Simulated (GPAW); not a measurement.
# Settings that the conductance of pentane-1,5-dithiol between two Cu chains needs, part 2 of 4

Aim: the cheapest settings that leave the conductance of pentane-1,5-dithiol between two Cu chains unchanged.

GPAW 26.7.0; GPAW LCAO, PAW setups; Landauer transmission from Green's functions with principal layers (ASE), zero bias.

So far, conductance (G₀): step 2 (base settings) 0.0183; step 3 (energies [-2, 2, 0.2] eV) 0.0189; step 4 (energies [-2, 2, 0.1] eV) 0.0188; step 5 (energies [-2, 2, 0.025] eV) 0.0181; step 6 (energies [-2, 2, 0.0125] eV) 0.0181. Also open channels of the lead at the Fermi level (one spin): 1 in steps 2, 4 and 6.

### 8. Varying the grid spacing

The real-space grid carries density and potential; a coarse one breaks translation symmetry along the lead and scatters electrons that should pass.

This step: GPAW LCAO, PAW setups; Landauer transmission from Green's functions with principal layers (ASE), zero bias (GPAW 26.7.0).

File run.py:

```python
import json
import numpy as np
from ase import Atoms
from ase.transport.calculators import TransportCalculator
from gpaw import GPAW, FermiDirac
from gpaw.lcao.tools import get_lcao_hamiltonian
from scipy.linalg import eigh

# The junction with lead layers at both ends, along the third cell vector
device = Atoms(
    ['Cu', 'Cu', 'Cu', 'Cu', 'Cu', 'S', 'H', 'H', 'C', 'C', 'H', 'H', 'H', 'C', 'H', 'H', 'H', 'C', 'C', 'H', 'H', 'S', 'Cu', 'Cu', 'Cu', 'Cu', 'Cu'],
    positions=[
        [5.79973, 5.84448, 1.15000],
        [5.79973, 5.84448, 3.45000],
        [5.79973, 5.84448, 5.75000],
        [5.79973, 5.84448, 8.05000],
        [5.79973, 5.84448, 10.35000],
        [6.67257, 4.12960, 11.62806],
        [8.34604, 5.02176, 13.09647],
        [8.34582, 3.25001, 13.10133],
        [7.70332, 4.13602, 13.12243],
        [6.83407, 4.13808, 14.37707],
        [6.18566, 5.02333, 14.38501],
        [6.18289, 3.25485, 14.38530],
        [8.34946, 5.01917, 15.64182],
        [7.69735, 4.13718, 15.64182],
        [8.34748, 3.25372, 15.64182],
        [6.18288, 3.25487, 16.89834],
        [6.18568, 5.02334, 16.89864],
        [6.83407, 4.13809, 16.90657],
        [7.70332, 4.13601, 18.16121],
        [8.34581, 3.25000, 18.18231],
        [8.34606, 5.02175, 18.18717],
        [6.67257, 4.12960, 19.65558],
        [5.79973, 5.84448, 20.93364],
        [5.79973, 5.84448, 23.23364],
        [5.79973, 5.84448, 25.53364],
        [5.79973, 5.84448, 27.83364],
        [5.79973, 5.84448, 30.13364]],
    cell=[[11.59946, 0.0, 0.0], [0.0, 11.68896, 0.0], [0.0, 0.0, 31.28364]],
    pbc=True)

# One principal layer of the lead: the first 3 atoms of the device
lead = Atoms(
    ['Cu', 'Cu', 'Cu'],
    positions=[
        [5.79973, 5.84448, 1.15000],
        [5.79973, 5.84448, 3.45000],
        [5.79973, 5.84448, 5.75000]],
    cell=[[11.59946, 0.0, 0.0], [0.0, 11.68896, 0.0], [0.0, 0.0, 6.9]],
    pbc=True)

settings = dict(mode='lcao', basis='szp(dzp)', xc='PBE', h=0.3,
                occupations=FermiDirac(0.1), maxiter=250,
                mixer=dict(beta=0.1, nmaxold=8, weight=100.0),
                convergence=dict(density=0.0001))
energies = np.arange(-2, 2 + 1e-9, 0.05)
eta = 0.0001
n1, n2 = 1, 1
# k and -k transmit alike, so half of the mesh across the current serves
mesh = [(i, j) for i in range(n1) for j in range(n2) if (i, j) <= (-i % n1, -j % n2)]
weights = np.array([1 if (i, j) == (-i % n1, -j % n2) else 2 for i, j in mesh]) / (n1 * n2)

# [... helper functions left out ...]
fermi_lead = ground_state(lead, (1, 1, 16), 'lead.txt')
fermi_device = ground_state(device, (1, 1, 3), 'device.txt')
# [... loop over the mesh left out, but for ...]
        # Shift the lead onto the potential of the device's first layer
        shift = ((H[:, 0, 0] - H0[:, 0, 0]) / S0[0, 0]).real.mean()
# [...]
kT = 8.617333e-5 * 77
bias = [0.1, 0.2, 0.5, 1.0, 1.5, 2.0]
# [... integrals and printing left out ...]
```

The run is started by

```console
$ OMP_NUM_THREADS=1 OPENBLAS_NUM_THREADS=2 python run.py
```

Log:

```text
basis functions: device 193, principal layer 27
Fermi level: lead -4.0535 eV, device -4.0020 eV; lead shifted by -0.0025 eV
largest coupling past the next layer 4.61e-05 eV, largest misfit of the first layer 0.022 eV
  E-E_F (eV)   T (one spin)  channels
    -2.000    7.1820e-02    1.0000
    -1.950    2.3156e-06    1.0000
    -1.900    2.9838e-06    1.0000
    -1.850    8.6251e-04    1.0000
    -1.800    3.5698e-01    1.0000
    -1.750    1.7324e-03    1.0000
    -1.700    1.8460e-03    3.0000
    -1.650    1.6218e-03    3.0000
    -1.600    1.5385e-03    3.0000
    -1.550    1.4543e-03    3.0000
    -1.500    1.2966e-03    3.0000
    -1.450    1.5519e-03    3.0000
    -1.400    2.9383e-03    3.0000
    -1.350    7.7474e-02    3.0000
    -1.300    1.3956e-05    3.0000
    -1.250    3.9960e-03    4.0000
[...]
1.650    5.7544e-05    1.0000
     1.700    5.4516e-05    1.0000
     1.750    5.1741e-05    1.0000
     1.800    4.9191e-05    1.0000
     1.850    4.6842e-05    1.0000
     1.900    4.4672e-05    1.0000
     1.950    4.2663e-05    1.0000
     2.000    4.0801e-05    1.0000
conductance at 77 K: 0.017976 G0 a cell; thermopower 27.82 uV/K
current from the zero-bias T(E) at 0.1 V: 0.15823 uA
current from the zero-bias T(E) at 0.2 V: 0.49196 uA
current from the zero-bias T(E) at 0.5 V: 7.1086 uA
current from the zero-bias T(E) at 1.0 V: 11.167 uA
current from the zero-bias T(E) at 1.5 V: 11.304 uA
current from the zero-bias T(E) at 2.0 V: 11.363 uA
```

Run time: 73 s. Hardware: 2 threads of Intel Xeon Platinum 8259CL at 2.50GHz (Skylake/Cascade Lake), shared host; peak memory 0.57 GiB.

Numbers from this step:

| Item | Value |
| --- | --- |
| conductance | 0.01798 G₀ |
| thermopower | 27.82 μV/K |
| largest misfit of the first principal layer | 0.02237 eV |
| shift that aligns the lead | -0.002546 eV |
| transmission at the Fermi level (one spin) | 0.01739 |

One spin. Transmission, zone mean against energy, zero at the Fermi level:

energy (eV), log10 transmission, zone mean and a bar from the least value:
```
    -2.00       -1.1 ########################
    -1.90       -5.5 
    -1.80       -0.4 ############################
    -1.70       -2.7 ###############
    -1.55       -2.8 ###############
    -1.45       -2.8 ###############
    -1.35       -1.1 ########################
    -1.25       -2.4 #################
    -1.15       -1.6 ######################
    -1.05       -1.9 ####################
    -0.90       -2.6 ################
    -0.80       -2.7 ###############
    -0.70       -2.5 ################
    -0.60       -2.2 ##################
    -0.50       -1.7 #####################
    -0.40       -1.2 ########################
    -0.25       -0.1 ##############################
    -0.20       -0.1 ##############################
    -0.15       -0.3 #############################
    -0.05       -1.4 #######################
     0.00       -1.8 #####################
     0.05       -2.0 ###################
     0.15       -2.4 #################
     0.25       -2.7 ###############
     0.40       -3.1 ##############
     0.50       -3.2 #############
     0.60       -3.4 ############
     0.70       -3.5 ###########
     0.80       -3.6 ##########
     0.90       -3.7 ##########
     1.05       -3.9 #########
     1.15       -3.9 #########
     1.25       -4.0 ########
     1.35       -4.1 ########
     1.45       -4.1 ########
     1.55       -4.2 #######
     1.70       -4.3 #######
     1.80       -4.3 #######
     1.90       -4.3 ######
     2.00       -4.4 ######
```

Crossings of the lead's bands, unfolded to its shortest repeat. Table of open channels, zone mean by energy, zero at the Fermi level:

| energy (eV) | open channels, zone mean |
| --- | --- |
| -2.00 | 1 |
| -1.85 | 1 |
| -1.70 | 3 |
| -1.60 | 3 |
| -1.45 | 3 |
| -1.30 | 3 |
| -1.15 | 4 |
| -1.05 | 4 |
| -0.90 | 4 |
| -0.75 | 6 |
| -0.60 | 6 |
| -0.50 | 6 |
| -0.35 | 4 |
| -0.20 | 3 |
| -0.05 | 1 |
| 0.00 | 1 |
| 0.05 | 1 |
| 0.20 | 1 |
| 0.35 | 1 |
| 0.50 | 1 |
| 0.60 | 1 |
| 0.75 | 1 |
| 0.90 | 1 |
| 1.05 | 1 |
| 1.15 | 1 |
| 1.30 | 1 |
| 1.45 | 1 |
| 1.60 | 1 |
| 1.70 | 1 |
| 1.85 | 1 |
| 2.00 | 1 |

Not self-consistent under bias; the bias window is split evenly. Table of current through one cell, from the zero-bias transmission by bias:

| bias (V) | current through one cell, from the zero-bias transmission (μA) |
| --- | --- |
| 0.100 | 0.158 |
| 0.200 | 0.492 |
| 0.500 | 7.11 |
| 1.000 | 11.2 |
| 1.500 | 11.3 |
| 2.000 | 11.4 |

The conductance, 0.0180 G₀, lies 1.8 % below that of the base run.

### 9. Grid spacing: h = 0.26

Edit run.py of step 8 so:

```diff
@@ -52,3 +52,3 @@
 
-settings = dict(mode='lcao', basis='szp(dzp)', xc='PBE', h=0.3,
+settings = dict(mode='lcao', basis='szp(dzp)', xc='PBE', h=0.26,
                 occupations=FermiDirac(0.1), maxiter=250,
```

Log:

```text
basis functions: device 193, principal layer 27
Fermi level: lead -4.0500 eV, device -4.0032 eV; lead shifted by -0.0020 eV
largest coupling past the next layer 4.61e-05 eV, largest misfit of the first layer 0.023 eV
  E-E_F (eV)   T (one spin)  [channel counts left out]
    -2.000    6.9950e-02
    -1.950    1.0599e-06
    -1.900    2.7142e-06
    -1.850    8.9067e-04
    -1.800    3.6822e-01
    -1.750    1.7582e-03
    -1.700    1.9558e-03
    -1.650    1.6891e-03
    -1.600    1.5823e-03
    -1.550    1.5032e-03
    -1.500    1.3366e-03
    -1.450    1.6131e-03
    -1.400    3.0954e-03
    -1.350    1.0626e-01
    -1.300    1.3532e-05
    -1.250    3.8263e-03
[...]
1.650    5.8850e-05
     1.700    5.5791e-05
     1.750    5.2987e-05
     1.800    5.0409e-05
     1.850    4.8032e-05
     1.900    4.5836e-05
     1.950    4.3802e-05
     2.000    4.1915e-05
conductance at 77 K: 0.018397 G0 a cell; thermopower 27.79 uV/K
current from the zero-bias T(E) at 0.1 V: 0.16188 uA
current from the zero-bias T(E) at 0.2 V: 0.50282 uA
current from the zero-bias T(E) at 0.5 V: 7.2074 uA
current from the zero-bias T(E) at 1.0 V: 11.37 uA
current from the zero-bias T(E) at 1.5 V: 11.51 uA
current from the zero-bias T(E) at 2.0 V: 11.569 uA
```

Run time: 97 s. Hardware: 2 threads; peak memory 0.75 GiB.

This step gave:

```
conductance                                 : 0.01840 G₀
thermopower                                 : 27.79 μV/K
largest misfit of the first principal layer : 0.02276 eV
shift that aligns the lead                  : -0.002047 eV
transmission at the Fermi level (one spin)  : 0.01780
```

One spin. Transmission, zone mean against energy, zero at the Fermi level:

| energy (eV) | transmission, zone mean |
| --- | --- |
| -2.000 | 0.0700 |
| -1.800 | 0.368 |
| -1.600 | 0.00158 |
| -1.400 | 0.00310 |
| -1.350 | 0.106 |
| -1.200 | 0.0171 |
| -1.000 | 0.00611 |
| -0.800 | 0.00202 |
| -0.600 | 0.00617 |
| -0.400 | 0.0638 |
| -0.200 | 0.872 |
| 0.000 | 0.0178 |
| 0.200 | 0.00265 |
| 0.400 | 8.9e-4 |
| 0.600 | 4.2e-4 |
| 0.800 | 2.4e-4 |
| 1.000 | 1.5e-4 |
| 1.200 | 1.1e-4 |
| 1.400 | 7.9e-5 |
| 1.600 | 6.2e-5 |
| 1.800 | 5.0e-5 |
| 2.000 | 4.2e-5 |

Not self-consistent under bias; the bias window is split evenly. The current through one cell, from the zero-bias transmission by bias:

| bias (V) | current through one cell, from the zero-bias transmission (μA) |
| --- | --- |
| 0.100 | 0.162 |
| 0.200 | 0.503 |
| 0.500 | 7.21 |
| 1.000 | 11.4 |
| 1.500 | 11.5 |
| 2.000 | 11.6 |

The conductance, 0.0184 G₀, lies 0.5 % above that of the base run.

### 10. Grid spacing: h = 0.22

Edit run.py of step 9 so:

```diff
@@ -52,3 +52,3 @@
 
-settings = dict(mode='lcao', basis='szp(dzp)', xc='PBE', h=0.26,
+settings = dict(mode='lcao', basis='szp(dzp)', xc='PBE', h=0.22,
                 occupations=FermiDirac(0.1), maxiter=250,
```

Log:

```text
basis functions: device 193, principal layer 27
Fermi level: lead -4.0466 eV, device -4.0025 eV; lead shifted by -0.0016 eV
largest coupling past the next layer 4.61e-05 eV, largest misfit of the first layer 0.023 eV
  E-E_F (eV)   T (one spin)  channels
    -2.000    6.8814e-02    1.0000
    -1.950    5.3573e-07    1.0000
    -1.900    2.3817e-06    1.0000
[...]
1.950    4.4288e-05    1.0000
     2.000    4.2385e-05    1.0000
conductance at 77 K: 0.018373 G0 a cell; thermopower 27.73 uV/K
current from the zero-bias T(E) at 0.1 V: 0.1616 uA
current from the zero-bias T(E) at 0.2 V: 0.5012 uA
current from the zero-bias T(E) at 0.5 V: 7.225 uA
current from the zero-bias T(E) at 1.0 V: 11.37 uA
current from the zero-bias T(E) at 1.5 V: 11.509 uA
current from the zero-bias T(E) at 2.0 V: 11.569 uA
```

Run time: 2.6 min. Hardware: 2 threads; peak memory 1.1 GiB.

The conductance, 0.0184 G₀, lies 0.4 % above that of the base run.

### 11. Grid spacing: h = 0.16

Edit run.py of step 10 so:

```diff
@@ -52,3 +52,3 @@
 
-settings = dict(mode='lcao', basis='szp(dzp)', xc='PBE', h=0.22,
+settings = dict(mode='lcao', basis='szp(dzp)', xc='PBE', h=0.16,
                 occupations=FermiDirac(0.1), maxiter=250,
```

Log:

```text
basis functions: device 193, principal layer 27
Fermi level: lead -4.0451 eV, device -4.0025 eV; lead shifted by -0.0014 eV
largest coupling past the next layer 4.61e-05 eV, largest misfit of the first layer 0.023 eV
  E-E_F (eV)   T (one spin)  channels
    -2.000    6.7125e-02    1.0000
    -1.950    2.3503e-07    1.0000
    -1.900    2.0870e-06    1.0000
[...]
1.950    4.4299e-05    1.0000
     2.000    4.2403e-05    1.0000
conductance at 77 K: 0.018262 G0 a cell; thermopower 27.7 uV/K
current from the zero-bias T(E) at 0.1 V: 0.16059 uA
current from the zero-bias T(E) at 0.2 V: 0.49763 uA
current from the zero-bias T(E) at 0.5 V: 7.2133 uA
current from the zero-bias T(E) at 1.0 V: 11.354 uA
current from the zero-bias T(E) at 1.5 V: 11.493 uA
current from the zero-bias T(E) at 2.0 V: 11.552 uA
```

It took 6 min on 2 threads; peak memory 2.6 GiB.

One spin. Transmission, zone mean against energy, zero at the Fermi level:

energy (eV), log10 transmission, zone mean and a bar from the least value:
```
    -2.00       -1.2 #######################
    -1.85       -3.0 ############
    -1.80       -0.4 ############################
    -1.70       -2.7 ##############
    -1.60       -2.8 #############
    -1.45       -2.8 #############
    -1.30       -4.9 
    -1.15       -1.6 #####################
    -1.05       -2.0 ##################
    -0.90       -2.6 ##############
    -0.75       -2.6 ##############
    -0.60       -2.2 #################
    -0.50       -1.7 ####################
    -0.35       -0.7 ##########################
    -0.20       -0.1 ##############################
    -0.05       -1.4 ######################
     0.00       -1.8 ####################
     0.05       -2.0 ##################
     0.20       -2.6 ###############
     0.35       -3.0 ############
     0.50       -3.2 ###########
     0.60       -3.4 ##########
     0.75       -3.6 ########
     0.90       -3.7 #######
     1.05       -3.9 #######
     1.15       -3.9 ######
     1.30       -4.0 ######
     1.45       -4.1 #####
     1.60       -4.2 #####
     1.70       -4.2 ####
     1.85       -4.3 ####
     2.00       -4.4 ###
```

The conductance equals that of the base run to 0.2 %.

### 12. Varying the grid spacing

Edit run.py of step 11 so:

```diff
@@ -52,3 +52,3 @@
 
-settings = dict(mode='lcao', basis='szp(dzp)', xc='PBE', h=0.16,
+settings = dict(mode='lcao', basis='szp(dzp)', xc='PBE', h=0.14,
                 occupations=FermiDirac(0.1), maxiter=250,
```

Log:

```text
basis functions: device 193, principal layer 27
Fermi level: lead -4.0449 eV, device -4.0026 eV; lead shifted by -0.0019 eV
largest coupling past the next layer 4.61e-05 eV, largest misfit of the first layer 0.023 eV
  E-E_F (eV)   T (one spin)  channels
    -2.000    6.9172e-02    1.0000
    -1.950    1.0313e-06    1.0000
    -1.900    2.8057e-06    1.0000
[...]
1.950    4.4319e-05    1.0000
     2.000    4.2421e-05    1.0000
conductance at 77 K: 0.018434 G0 a cell; thermopower 27.79 uV/K
current from the zero-bias T(E) at 0.1 V: 0.16222 uA
current from the zero-bias T(E) at 0.2 V: 0.50391 uA
current from the zero-bias T(E) at 0.5 V: 7.2443 uA
current from the zero-bias T(E) at 1.0 V: 11.346 uA
current from the zero-bias T(E) at 1.5 V: 11.484 uA
current from the zero-bias T(E) at 2.0 V: 11.543 uA
```

Wall time 8.6 min (2 threads); peak memory 4 GiB.

The conductance, 0.0184 G₀, lies 0.7 % above that of the base run.

### 13. Convergence in the grid spacing

The runs and the base run on one axis.

This step: convergence of the conductance (GPAW 26.7.0).

The conductance by grid spacing:

| grid spacing (Å) | conductance (G₀) |
| --- | --- |
| 0.1400 | 0.0184 |
| 0.1600 | 0.0183 |
| 0.2000 | 0.0183 |
| 0.2200 | 0.0184 |
| 0.2600 | 0.0184 |
| 0.3000 | 0.0180 |

### 14. Density threshold: conv = 0.1

The Hamiltonian is taken from the last density. The density threshold is one of the tests that end the cycle; the energy must settle too, so a loose value may not be the test that decides.

This step: GPAW LCAO, PAW setups; Landauer transmission from Green's functions with principal layers (ASE), zero bias (GPAW 26.7.0).

Edit run.py of step 12 so:

```diff
@@ -52,6 +52,6 @@
 
-settings = dict(mode='lcao', basis='szp(dzp)', xc='PBE', h=0.14,
+settings = dict(mode='lcao', basis='szp(dzp)', xc='PBE', h=0.2,
                 occupations=FermiDirac(0.1), maxiter=250,
                 mixer=dict(beta=0.1, nmaxold=8, weight=100.0),
-                convergence=dict(density=0.0001))
+                convergence=dict(density=0.1))
 energies = np.arange(-2, 2 + 1e-9, 0.05)
```

Log:

```text
basis functions: device 193, principal layer 27
Fermi level: lead -4.0446 eV, device -4.0028 eV; lead shifted by -0.0191 eV
largest coupling past the next layer 4.61e-05 eV, largest misfit of the first layer 0.086 eV
  E-E_F (eV)   T (one spin)  channels
    -2.000    6.7944e-02    1.0000
    -1.950    1.8892e-05    1.0000
    -1.900    7.6418e-06    1.0000
    -1.850    6.9595e-04    1.0000
    -1.800    2.6762e-01    1.0000
    -1.750    6.4037e-03    3.0000
    -1.700    2.2286e-03    3.0000
    -1.650    8.9695e-04    3.0000
    -1.600    8.6886e-04    3.0000
    -1.550    1.1782e-03    3.0000
    -1.500    1.0719e-03    3.0000
    -1.450    1.8722e-03    3.0000
    -1.400    4.4605e-03    3.0000
    -1.350    7.1087e-02    3.0000
    -1.300    9.7448e-06    3.0000
    -1.250    1.8833e-03    4.0000
[...]
1.650    5.9760e-05    1.0000
     1.700    5.6592e-05    1.0000
     1.750    5.3688e-05    1.0000
     1.800    5.1020e-05    1.0000
     1.850    4.8562e-05    1.0000
     1.900    4.6294e-05    1.0000
     1.950    4.4198e-05    1.0000
     2.000    4.2256e-05    1.0000
conductance at 77 K: 0.020765 G0 a cell; thermopower 29.41 uV/K
current from the zero-bias T(E) at 0.1 V: 0.18502 uA
current from the zero-bias T(E) at 0.2 V: 0.59366 uA
current from the zero-bias T(E) at 0.5 V: 7.1639 uA
current from the zero-bias T(E) at 1.0 V: 11.152 uA
current from the zero-bias T(E) at 1.5 V: 11.294 uA
current from the zero-bias T(E) at 2.0 V: 11.351 uA
```

Run time: 2.7 min. Hardware: 2 threads; peak memory 1.5 GiB.

Numbers from this step:

```
conductance                                 : 0.02076 G₀
thermopower                                 : 29.41 μV/K
largest misfit of the first principal layer : 0.08649 eV
shift that aligns the lead                  : -0.01913 eV
transmission at the Fermi level (one spin)  : 0.02003
```

One spin. The transmission, zone mean by energy, zero at the Fermi level:

energy (eV), log10 transmission, zone mean and a bar from the least value:
```
   -2.000       -1.2 ######################
   -1.800       -0.6 ###########################
   -1.600       -3.1 #########
   -1.400       -2.4 ##############
   -1.350       -1.1 #######################
   -1.200       -2.0 #################
   -1.000       -2.4 ##############
   -0.800       -2.6 ############
   -0.600       -2.2 ###############
   -0.400       -1.4 #####################
   -0.200       -0.1 ##############################
    0.000       -1.7 ###################
    0.200       -2.6 #############
    0.400       -3.0 #########
    0.600       -3.4 #######
    0.800       -3.6 #####
    1.000       -3.8 ####
    1.200       -4.0 ###
    1.400       -4.1 ##
    1.600       -4.2 #
    1.800       -4.3 #
    2.000       -4.4
```

Crossings of the lead's bands, unfolded to its shortest repeat. The open channels, zone mean by energy, zero at the Fermi level:

energy (eV), open channels, zone mean and a bar from the least value:
```
    -2.00       1.00 
    -1.85       1.00 
    -1.70       3.00 ############
    -1.60       3.00 ############
    -1.45       3.00 ############
    -1.30       3.00 ############
    -1.15       4.00 ##################
    -1.05       4.00 ##################
    -0.90       4.00 ##################
    -0.75       6.00 ##############################
    -0.60       6.00 ##############################
    -0.50       6.00 ##############################
    -0.35       4.00 ##################
    -0.20       3.00 ############
    -0.05       1.00 
     0.00       1.00 
     0.05       1.00 
     0.20       1.00 
     0.35       1.00 
     0.50       1.00 
     0.60       1.00 
     0.75       1.00 
     0.90       1.00 
     1.05       1.00 
     1.15       1.00 
     1.30       1.00 
     1.45       1.00 
     1.60       1.00 
     1.70       1.00 
     1.85       1.00 
     2.00       1.00
```

Not self-consistent under bias; the bias window is split evenly. Current through one cell, from the zero-bias transmission against bias:

| bias (V) | current through one cell, from the zero-bias transmission (μA) |
| --- | --- |
| 0.100 | 0.185 |
| 0.200 | 0.594 |
| 0.500 | 7.16 |
| 1.000 | 11.2 |
| 1.500 | 11.3 |
| 2.000 | 11.4 |

The conductance, 0.0208 G₀, lies 13 % above that of the base run.

(Continued in part 3 of 4.)

[Logs are printed without paths, hosts, clocks, repeated set-up lines and the standing remarks that a program may print on its own settings, such as how far it seeks lower states.]

[Hosts, paths, dates, database ids (printed as entryN), source tags and the programs' standing remarks are cut or masked in the printed files.]
